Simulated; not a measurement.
# Simulated STM of Ag(100)-(3x1) missing row, part 2 of 3

What would an STM show on Ag(100)-(3x1) missing row at several biases?

Plane-wave DFT, PBEsol, built-in PAW (the session's first sound run).

So far, work function, upper face (eV): step 2 (relaxation) 4.21.

## Step 3: Images and spectra

This step: plane-wave DFT, PBEsol, built-in PAW; Tersoff-Hamann images.

In the Tersoff-Hamann model the current follows the density of the states between the Fermi level and the bias, at the tip's place. That density is a faint tail, so the mesh is dense, empty bands are added and converged tightly, and narrow windows give the spectrum.

Contents of input.yaml:

```yaml
crystal:
  lattice:
    - [8.6762002052, 0.0, 0.0]
    - [0.0, 2.8920667351, 0.0]
    - [0.0, 0.0, 23.135]
  atoms:
    - { symbol: Ag, position: [0.1666666667, 0.5, 0.3674086881] }
    - { symbol: Ag, position: [0.5000000017, 0.5, 0.3674086881] }
    - { symbol: Ag, position: [0.8333333317, 0.5, 0.3674086881] }
    - { symbol: Ag, position: [1.7e-09, 0.0, 0.455802896] }
    - { symbol: Ag, position: [0.3333333317, 0.0, 0.455802896] }
    - { symbol: Ag, position: [0.6666666667, 0.0, 0.455802896] }
    - { symbol: Ag, position: [0.1666666667, 0.5, 0.5401988691] }
    - { symbol: Ag, position: [0.505866516, 0.5, 0.5431971238] }
    - { symbol: Ag, position: [0.8274668173, 0.5, 0.5431971238] }
    - { symbol: Ag, position: [0.0032475755, 0.0, 0.6232183693] }
    - { symbol: Ag, position: [0.3300857579, 0.0, 0.6232183693] }
kpoints:
  mp_grid: { grid: [8, 20, 1] }
hamiltonian:
  xc: pbesol
scf:
  occupations: { method: fermi_dirac, width: 0.05 }
  convergence: { dr2_threshold: 1.0e-09 }
  n_extra_bands: 23
efield:
  axis: 3
  dipole_correction: true
  ramp_position: 0.97
  ramp_width: 0.06
output:
  band_densities:
    - { e_range: [-0.3, 0] }
    - { e_range: [-1.0, 0] }
    - { e_range: [-2.0, 0] }
    - { e_range: [0, 0.3] }
    - { e_range: [0, 1.0] }
    - { e_range: [0, 2.0] }
    - { e_range: [-2.0, -1.8] }
    - { e_range: [-1.8, -1.6] }
    - { e_range: [-1.6, -1.4] }
    - { e_range: [-1.4, -1.2] }
    - { e_range: [-1.2, -1.0] }
    - { e_range: [-1.0, -0.8] }
    - { e_range: [-0.8, -0.6] }
    - { e_range: [-0.6, -0.4] }
    - { e_range: [-0.4, -0.2] }
    - { e_range: [-0.2, 0.0] }
    - { e_range: [0.0, 0.2] }
    - { e_range: [0.2, 0.4] }
    - { e_range: [0.4, 0.6] }
    - { e_range: [0.6, 0.8] }
    - { e_range: [0.8, 1.0] }
    - { e_range: [1.0, 1.2] }
    - { e_range: [1.2, 1.4] }
    - { e_range: [1.4, 1.6] }
    - { e_range: [1.6, 1.8] }
    - { e_range: [1.8, 2.0] }
  band_residual_tolerance: 0.0001
  dos: { projected: true, e_range: [-5, 4] }
  write_potential: true
  write_density: true
  volumetric_format: npy
```

Started as:

```console
$ dft run input.yaml --threads 4 --pin off --max-ram 6144MiB --backend cpu --events-out ev --progress --plain --runs-dir out
```

Numbers of over 12 decimals in the logs are rounded to 6 here.

Log:

```text
[...]
Crystal: 11 atoms, lattice volume = 580.507 Å³
Basis set: ecut = 420 eV, 11365 PW (Γ)
Bands: 128, of which v1, the nominal top of the filled ones, is band 105 counted from 1 (104 counted from 0)
Symmetry: 4 space group operations
[...]
k-points: 55 of 160
[...]
SCF iter   1: F=—  HF=-82740.934531 eV  |F-HF|=—  |Δ(HF+E_count)|=         —  Δρ=4.92e-3  dr2=1.41e-1  ethr=1.77e-3  p=0.002 e·Å  D=6.36e-4 V/Å  ΔV_dip=-0.01 eV  dr2_dipole=6.25e-3  V_vac-E_F(+/−)=4.32/4.34 eV  ⟨swp⟩=7.1  Hψ=28927  notcnv=0  defer=423
[...]
SCF iter  10: F=-82740.906853 eV  HF=-82740.906853 eV  |F-HF|=4.22e-10  |Δ(HF+E_count)|=   1.88e-9  Δρ=1.26e-7  dr2=1.48e-10  ethr=1.00e-12  p=0.018 e·Å  D=5.72e-3 V/Å  ΔV_dip=-0.13 eV  dr2_dipole=9.12e-12  V_vac-E_F(+/−)=4.22/4.35 eV  ⟨swp⟩=20.4  Hψ=32918  notcnv=0
SCF 1 converged in 10 iterations: F = -82740.906853 eV  dr2 = 1.48e-10
[...]
SCF converged after 10 iterations
Free energy (F): -82740.906853 eV
[...]
Internal energy: -82740.875867 eV  (E = F + TS)
E sigma→0 (E₀):  -82740.891360 eV
Entropy (-TS):   -0.030986 eV (-2.817 meV/atom)
Fermi energy:    2.668336 eV
Dipole field:    D = 0.005720 V/Å  (p = 0.018352 e·Å, saw-weighted, corrected)
Work function:   Φ+ = 4.2195 eV   Φ− = 4.3519 eV
[...]
--- Band table (eV; the first three rows and the last of 55) ---
  k-point 0: bands = [... 101 lower, -0.1214, -0.1151, 0.0628, 0.4101, 1.1252, 2.5850, 2.7331, 3.3162, ... 19 higher]
  k-point 1: bands = [... 101 lower, -0.1516, -0.1329, 0.2412, 0.5539, 1.2128, 2.6678, 2.8027, 3.4043, ... 19 higher]
  k-point 2: bands = [... 101 lower, -0.1318, -0.0550, 0.5306, 0.8524, 1.4476, 2.8989, 2.9999, 3.6522, ... 19 higher]
  k-point 54: bands = [... 101 lower, 2.8704, 2.9874, 3.6233, 3.7646, 3.8946, 4.6286, 5.1678, 5.4108, ... 19 higher]
--- Band densities, each state counted as filled ---
  window                                       electrons  max residual (eV)  cut levels
  e_range: [-0.3, 0]                            0.950000             4.9e-6           0
  e_range: [-1, 0]                              2.962500             4.9e-6           0
  e_range: [-2, 0]                              5.500000             4.9e-6           0
  e_range: [0, 0.3]                             0.825000             2.8e-5           0
  e_range: [0, 1]                               3.312500             4.8e-5           0
  e_range: [0, 2]                               7.137500             4.8e-5           0
  e_range: [-2, -1.8]                           0.400000             2.2e-6           0
  e_range: [-1.8, -1.6]                         0.387500             9.1e-7           0
  e_range: [-1.6, -1.4]                         0.637500             2.5e-6           0
  e_range: [-1.4, -1.2]                         0.637500             8.4e-7           0
  e_range: [-1.2, -1]                           0.475000             8.9e-7           0
  e_range: [-1, -0.8]                           0.550000             8.2e-7           0
  e_range: [-0.8, -0.6]                         0.600000             8.5e-7           0
  e_range: [-0.6, -0.4]                         0.575000             8.2e-7           0
  e_range: [-0.4, -0.2]                         0.512500             8.1e-7           0
  e_range: [-0.2, 0]                            0.725000             4.9e-6           0
  e_range: [0, 0.2]                             0.587500             1.9e-5           0
  e_range: [0.2, 0.4]                           0.500000             3.1e-5           0
  e_range: [0.4, 0.6]                           0.950000             4.8e-5           0
  e_range: [0.6, 0.8]                           0.612500             4.8e-5           0
  e_range: [0.8, 1]                             0.662500             3.8e-5           0
  e_range: [1, 1.2]                             0.975000             2.9e-5           0
  e_range: [1.2, 1.4]                           0.637500             2.1e-5           0
  e_range: [1.4, 1.6]                           0.700000             3.1e-5           0
  e_range: [1.6, 1.8]                           0.750000             3.4e-5           0
  e_range: [1.8, 2]                             0.762500             1.9e-5           0
```

Elapsed: 1.8 min, on 4 threads of Intel Xeon Platinum 8559C (Emerald Rapids), shared host; peak memory 4.4 GiB.

The column dr2 measures how far the density is from self-consistency, as an energy; F and HF (Harris–Foulkes) agree once it is small.

Numbers from this step:

| Item | Value |
| --- | --- |
| energy at zero smearing | -82740.8914 eV |
| work function, upper face | 4.220 eV |
| work function, lower face | 4.352 eV |
| dipole along the normal | 0.01835 e·Å |
| decay constant at -0.3 V | 1.135 Å⁻¹ |
| decay constant at -1 V | 1.180 Å⁻¹ |
| decay constant at -2 V | 1.203 Å⁻¹ |
| decay constant at +0.3 V | 1.071 Å⁻¹ |
| decay constant at +1 V | 0.9961 Å⁻¹ |
| decay constant at +2 V | 0.9203 Å⁻¹ |
| step between the vacuum levels | -0.1324 eV |

Tip height over the top atom over a1 and a2. Constant current at the density 9.116e-06 e/Å^3, sample bias +0.3 V.

Ten even steps from '_' (3.30 Å) to '@' (4.18 Å):
```
@@@@@@@@@@@@@@@@@@@@@@@@@@%%##**++--..______..--++**##%%@@@@
@@@@@@@@@@@@@@@@@@@@@@@@@@%%##**++--..______..--++**##%%@@@@
@@@@@@@@@@@@@@@@@@@@@@@@@@%%##**++--..______..--++**##%%@@@@
@@@@@@@@@@@@@@@@@@@@@@@@%%%%##**==--..______..--==**##%%%%@@
@@@@@@@@@@@@@@@@@@@@@@@@%%%%##**==--..______..--==**##%%%%@@
@@@@@@@@@@@@@@@@@@@@@@@@%%%%##**==--..______..--==**##%%%%@@
@@@@@@@@@@@@@@@@@@@@@@@@%%%%##**==--..______..--==**##%%%%@@
@@@@@@@@@@@@@@@@@@@@@@@@%%%%##**==--..______..--==**##%%%%@@
@@@@@@@@@@@@@@@@@@@@@@@@%%%%##**==--..______..--==**##%%%%@@
@@@@@@@@@@@@@@@@@@@@@@@@%%%%##**==--..______..--==**##%%%%@@
@@@@@@@@@@@@@@@@@@@@@@@@%%%%##**==--..______..--==**##%%%%@@
@@@@@@@@@@@@@@@@@@@@@@@@%%%%##**==--..______..--==**##%%%%@@
@@@@@@@@@@@@@@@@@@@@@@@@%%%%##**==--..______..--==**##%%%%@@
@@@@@@@@@@@@@@@@@@@@@@@@%%%%##**==--..______..--==**##%%%%@@
@@@@@@@@@@@@@@@@@@@@@@@@%%%%##**==--..______..--==**##%%%%@@
@@@@@@@@@@@@@@@@@@@@@@@@%%%%##**==--..______..--==**##%%%%@@
@@@@@@@@@@@@@@@@@@@@@@@@@@%%##**++--..______..--++**##%%@@@@
@@@@@@@@@@@@@@@@@@@@@@@@@@%%##**++--..______..--++**##%%@@@@
@@@@@@@@@@@@@@@@@@@@@@@@@@%%##**++--..______..--++**##%%@@@@
@@@@@@@@@@@@@@@@@@@@@@@@@@%%##**++--..______..--++**##%%@@@@
```
Columns: a1 from 0 to 0.967; rows upwards: a2 from 0 to 0.95.

Tip height over the top atom over a1 and a2. Constant current at the density 6.299e-05 e/Å^3, sample bias +1 V.

Ten even steps from '_' (3.33 Å) to '@' (4.22 Å):
```
@@@@@@@@@@@@@@@@@@@@@@%%%%##**++==::..______..::==++**##%%%%
@@@@@@@@@@@@@@@@@@@@@@%%%%##**++==::..______..::==++**##%%%%
@@@@@@@@@@@@@@@@@@@@@@%%%%##**++==::..______..::==++**##%%%%
@@@@@@@@@@@@@@@@@@@@@@%%%%##**++==::..______..::==++**##%%%%
@@@@@@@@@@@@@@@@@@@@@@%%%%##**++==::..______..::==++**##%%%%
@@@@@@@@@@@@@@@@@@@@@@%%%%##**++==::..______..::==++**##%%%%
@@@@@@@@@@@@@@@@@@@@@@%%%%##**++==::..______..::==++**##%%%%
@@@@@@@@@@@@@@@@@@@@@@%%%%##**++==::..______..::==++**##%%%%
@@@@@@@@@@@@@@@@@@@@@@%%%%##**++==::..______..::==++**##%%%%
@@@@@@@@@@@@@@@@@@@@@@%%%%##**++==::..______..::==++**##%%%%
@@@@@@@@@@@@@@@@@@@@@@%%%%##**++==::..______..::==++**##%%%%
@@@@@@@@@@@@@@@@@@@@@@%%%%##**++==::..______..::==++**##%%%%
@@@@@@@@@@@@@@@@@@@@@@%%%%##**++==::..______..::==++**##%%%%
@@@@@@@@@@@@@@@@@@@@@@%%%%##**++==::..______..::==++**##%%%%
@@@@@@@@@@@@@@@@@@@@@@%%%%##**++==::..______..::==++**##%%%%
@@@@@@@@@@@@@@@@@@@@@@%%%%##**++==::..______..::==++**##%%%%
@@@@@@@@@@@@@@@@@@@@@@%%%%##**++==::..______..::==++**##%%%%
@@@@@@@@@@@@@@@@@@@@@@%%%%##**++==::..______..::==++**##%%%%
@@@@@@@@@@@@@@@@@@@@@@%%%%##**++==::..______..::==++**##%%%%
@@@@@@@@@@@@@@@@@@@@@@%%%%##**++==::..______..::==++**##%%%%
```
Columns: a1 from 0 to 0.967; rows upwards: a2 from 0 to 0.95.

Tip height over the top atom over a1 and a2. Constant current at the density 6.390e-06 e/Å^3, sample bias -0.3 V.

Ten even steps from '0' (3.22 Å) to '9' (4.26 Å):
```
999999999998776532100012356778
999999999998776532100012356778
999999999998776532100012356778
999999999998776532100012356778
899999999988776532100012356778
899999999988776532100012356778
899999999988776532100012356778
899999999988776532100012356778
899999999988776532100012356778
899999999988776532100012356778
899999999988776532100012356778
899999999988776532100012356778
899999999988776532100012356778
899999999988776532100012356778
899999999988776532100012356778
999999999998776532100012356778
999999999998776532100012356778
999999999998776532100012356778
999999999998776532100012356778
999999999998776532100012356778
```
Columns: a1 from 0 to 0.967; rows upwards: a2 from 0 to 0.95.

Tip height over the top atom over a1 and a2. Constant current at the density 2.381e-05 e/Å^3, sample bias -2 V.

Ten even steps from '0' (3.34 Å) to '9' (4.20 Å):
```
999999999999876543100013456789
999999999999876543100013456789
999999999999876543100013456789
999999999998876543100013456788
999999999998876542100012456788
999999999998876542100012456788
999999999998876542100012456788
999999999998876542100012456788
999999999998876542100012456788
999999999998876542100012456788
999999999998876542100012456788
999999999998876542100012456788
999999999998876542100012456788
999999999998876542100012456788
999999999998876542100012456788
999999999998876543100013456788
999999999999876543100013456789
999999999999876543100013456789
999999999999876543100013456789
999999999999876543100013456789
```
Columns: a1 from 0 to 0.967; rows upwards: a2 from 0 to 0.95.

Density over a1 and a2. Constant height 4 Å over the top atom, sample bias -2 V.

Ten even steps from '0' (0.60 × 1e-5 e/Å³) to '9' (3.83 × 1e-5 e/Å³):
```
899999999987654311000001134567
899999999987654311000001134567
899999999987654311000001134567
899999999987654311000001134567
899999999987654311000001134567
899999999987654211000001124567
899999999987654211000001124567
899999999987654211000001124567
889999999887654211000001124567
889999999887654211000001124567
889999999887654211000001124567
899999999987654211000001124567
899999999987654211000001124567
899999999987654211000001124567
899999999987654311000001134567
899999999987654311000001134567
899999999987654311000001134567
899999999987654311000001134567
899999999987654311000001134567
899999999987654311000001134567
```
Columns: a1 from 0 to 0.967; rows upwards: a2 from 0 to 0.95.

Table of local density of states 4 A over the top atom by energy, zero at the Fermi level; values in e/(Å³ eV):

```
energy (eV)  mean over the cell  over Ag (atom 10)
      -1.90              5.8e-6             8.6e-6
      -1.70              7.9e-6             1.2e-5
      -1.50              1.2e-5             1.8e-5
      -1.30              1.0e-5             1.4e-5
      -1.10              7.5e-6             1.1e-5
      -0.90              1.2e-5             1.7e-5
      -0.70              1.1e-5             1.6e-5
      -0.50              1.1e-5             1.6e-5
      -0.30              1.7e-5             2.5e-5
      -0.10              2.4e-5             3.6e-5
       0.10              1.4e-5             2.0e-5
       0.30              4.5e-5             6.3e-5
       0.50              8.3e-5             1.2e-4
       0.70              6.8e-5             9.5e-5
       0.90              1.0e-4             1.4e-4
       1.10              8.2e-5             1.2e-4
       1.30              7.1e-5             8.8e-5
       1.50              1.5e-4             2.0e-4
       1.70              2.3e-4             3.3e-4
       1.90              1.6e-4             2.1e-4
```

States from -2 to 0 eV. Planar mean of the window's density against height over the top atom:

```
height over the top atom (Å)  planar mean of the window's density (e/Å³)
                        1.50                                     0.00666
                        1.75                                     0.00412
                        2.00                                     0.00245
                        2.25                                     0.00142
                        2.50                                      8.1e-4
                        2.75                                      4.6e-4
                        3.00                                      2.6e-4
                        3.25                                      1.4e-4
                        3.50                                      7.9e-5
                        3.75                                      4.3e-5
                        4.00                                      2.4e-5
                        4.25                                      1.3e-5
                        4.50                                      7.1e-6
                        4.75                                      3.8e-6
                        5.00                                      2.1e-6
                        5.25                                      1.1e-6
                        5.50                                      6.1e-7
                        5.75                                      3.3e-7
                        6.00                                      1.8e-7
                        6.25                                      9.9e-8
                        6.50                                      5.4e-8
                        6.75                                      2.9e-8
                        7.00                                      1.6e-8
```

Projected DOS per atom over height of the atomic layer and energy from the Fermi level. Layers: Ag3 Ag3 Ag3 Ag2 from below.

Ten even steps from '0' (0.09 states/eV) to '9' (4.50 states/eV), each cell a mean:
```
0000
0000
0000
0000
0000
0000
0000
0000
0000
0000
0000
0000
0000
0000
0000
0000
3454
9769
9578
9457
7667
5676
```
Columns: height of the atomic layer (Å) from 8.5 to 14.4; rows upwards: energy from the Fermi level (eV) from -4.97 to 3.92.

Band density in the ca plane at fractional y = 0.500, with atoms of Ag within 0.2 Å of it.

Ten steps, logarithmic in the rise over the least value, from '0' (0.00 × 1e-2 Å⁻³) to '9' (2.77 × 1e-2 Å⁻³), each cell a mean:
```
00000001235666665555565555555566554321000000
00000011245666655555555555655555544211000000
00000011345667875455554478766655443210000000
00000012345668985445554589866654432110000000
00000011345667875445555689866654322100000000
00000011245666654455555566666544321000000000
00000011234565555555555566666543211000000000
00000011234555555555555566766543211000000000
00000011234565555555555566666543211000000000
00000011245666654455555567666554321100000000
00000012345667875445555689856654322100000000
00000012345668985445554589866655432110000000
00000011345666864455555467766655543210000000
00000011245666655555555555555565554321000000
00000001235666665555565555555566654321000000
00000001234566665555566655555566654321000000
00000001234566655555566665555556654321000000
00000001235666765455566678754555554321000000
00000001235668985445566799854455554321000000
00000001235668975445566699854455554321000000
00000001234666765555566677654555554321000000
00000001234566655555566655555556654321000000
00000001234566665555566655555566654321000000
```
Columns run along c (16.0 Å, from fractional 0.15 to 0.84 of the cell), rows up along a (8.7 Å). Atoms in or near the plane, at fractional coordinates: Ag at (0.37, 0.17), Ag at (0.37, 0.50), Ag at (0.37, 0.83), Ag at (0.54, 0.17), Ag at (0.54, 0.51), Ag at (0.54, 0.83).

Band density in the ca plane at fractional y = 0.500, with atoms of Ag within 0.2 Å of it.

Ten steps, logarithmic in the rise over the least value, from '0' (0.00 × 1e-2 Å⁻³) to '9' (9.69 × 1e-2 Å⁻³), each cell a mean:
```
00000001234556555555555555555566654321000000
00000001234566654455555455655566543211000000
00000001235667874445554478765555543210000000
00000001235668985444554589865554432110000000
00000001235667875444555589755544321100000000
00000001234566655445555566665543221000000000
00000001234566655555555556665433211000000000
00000001234566655555555556665432210000000000
00000001234566655555555556665433211000000000
00000001234566754445555567665543221000000000
00000001235667975444555589855544322100000000
00000001235668985444554589965555432110000000
00000001235666864445554467755555543210000000
00000001234566655455555455555566554211000000
00000001234556555555555555555566654321000000
00000001234556555555555555445566654321000000
00000001234566655445555555544555554321000000
00000001234666765444555678754555543221000000
00000001235668985444555699854455543211000000
00000001235668975444555699854455543211000000
00000001234666765444555677754555544321000000
00000001234566655445555555545556554321000000
00000001234556555555555555555566654321000000
```
Columns run along c (16.0 Å, from fractional 0.15 to 0.84 of the cell), rows up along a (8.7 Å). Atoms in or near the plane, at fractional coordinates: Ag at (0.37, 0.17), Ag at (0.37, 0.50), Ag at (0.37, 0.83), Ag at (0.54, 0.17), Ag at (0.54, 0.51), Ag at (0.54, 0.83).

Band density in the ca plane at fractional y = 0.500, with atoms of Ag within 0.2 Å of it.

Values in Å⁻³, 12 rows by 16 columns, each cell a mean:
```
0.00 0.00 0.00 0.01 0.03 0.02 0.02 0.02 0.02 0.02 0.02 0.03 0.01 0.00 0.00 0.00
0.00 0.00 0.00 0.01 0.04 0.09 0.01 0.01 0.03 0.10 0.02 0.02 0.01 0.00 0.00 0.00
0.00 0.00 0.00 0.01 0.03 0.06 0.01 0.02 0.04 0.08 0.02 0.01 0.00 0.00 0.00 0.00
0.00 0.00 0.00 0.01 0.02 0.02 0.02 0.02 0.02 0.03 0.02 0.00 0.00 0.00 0.00 0.00
0.00 0.00 0.00 0.01 0.02 0.02 0.02 0.02 0.02 0.03 0.02 0.01 0.00 0.00 0.00 0.00
0.00 0.00 0.00 0.01 0.04 0.09 0.01 0.02 0.04 0.11 0.02 0.01 0.00 0.00 0.00 0.00
0.00 0.00 0.00 0.01 0.03 0.06 0.01 0.02 0.02 0.07 0.02 0.02 0.01 0.00 0.00 0.00
0.00 0.00 0.00 0.01 0.02 0.02 0.02 0.02 0.02 0.02 0.02 0.03 0.01 0.00 0.00 0.00
0.00 0.00 0.00 0.01 0.03 0.02 0.02 0.02 0.02 0.02 0.02 0.02 0.01 0.00 0.00 0.00
0.00 0.00 0.00 0.01 0.04 0.10 0.01 0.02 0.05 0.11 0.01 0.02 0.01 0.00 0.00 0.00
0.00 0.00 0.00 0.01 0.04 0.07 0.01 0.02 0.04 0.08 0.01 0.02 0.01 0.00 0.00 0.00
0.00 0.00 0.00 0.01 0.02 0.02 0.02 0.02 0.02 0.02 0.02 0.03 0.01 0.00 0.00 0.00
```
Columns run along c (16.0 Å, from fractional 0.15 to 0.84 of the cell), rows up along a (8.7 Å). Atoms in or near the plane, at fractional coordinates: Ag at (0.37, 0.17), Ag at (0.37, 0.50), Ag at (0.37, 0.83), Ag at (0.54, 0.17), Ag at (0.54, 0.51), Ag at (0.54, 0.83).

By hand: a state at energy E under a flat barrier decays with κ = 0.512 √(barrier in eV) Å⁻¹. For the window at +0.3 V the mean barrier is 4.22 − (+0.15) = 4.07 eV, so κ = 1.03 Å⁻¹ for states at the zone centre; the fit gives 1.07 Å⁻¹. It is larger, as for states with momentum along the surface, which decay faster.

Over the biases and setpoints the corrugation runs from 0.84 to 1.0 Å.

[end of part 2 of 3]

[Logs are printed without paths, hosts, clocks, repeated set-up lines and the standing remarks that a program may print on its own settings, such as how far it seeks lower states.]

[Hosts, paths, dates, database ids (printed as entryN), source tags and the programs' standing remarks are cut or masked in the printed files.]
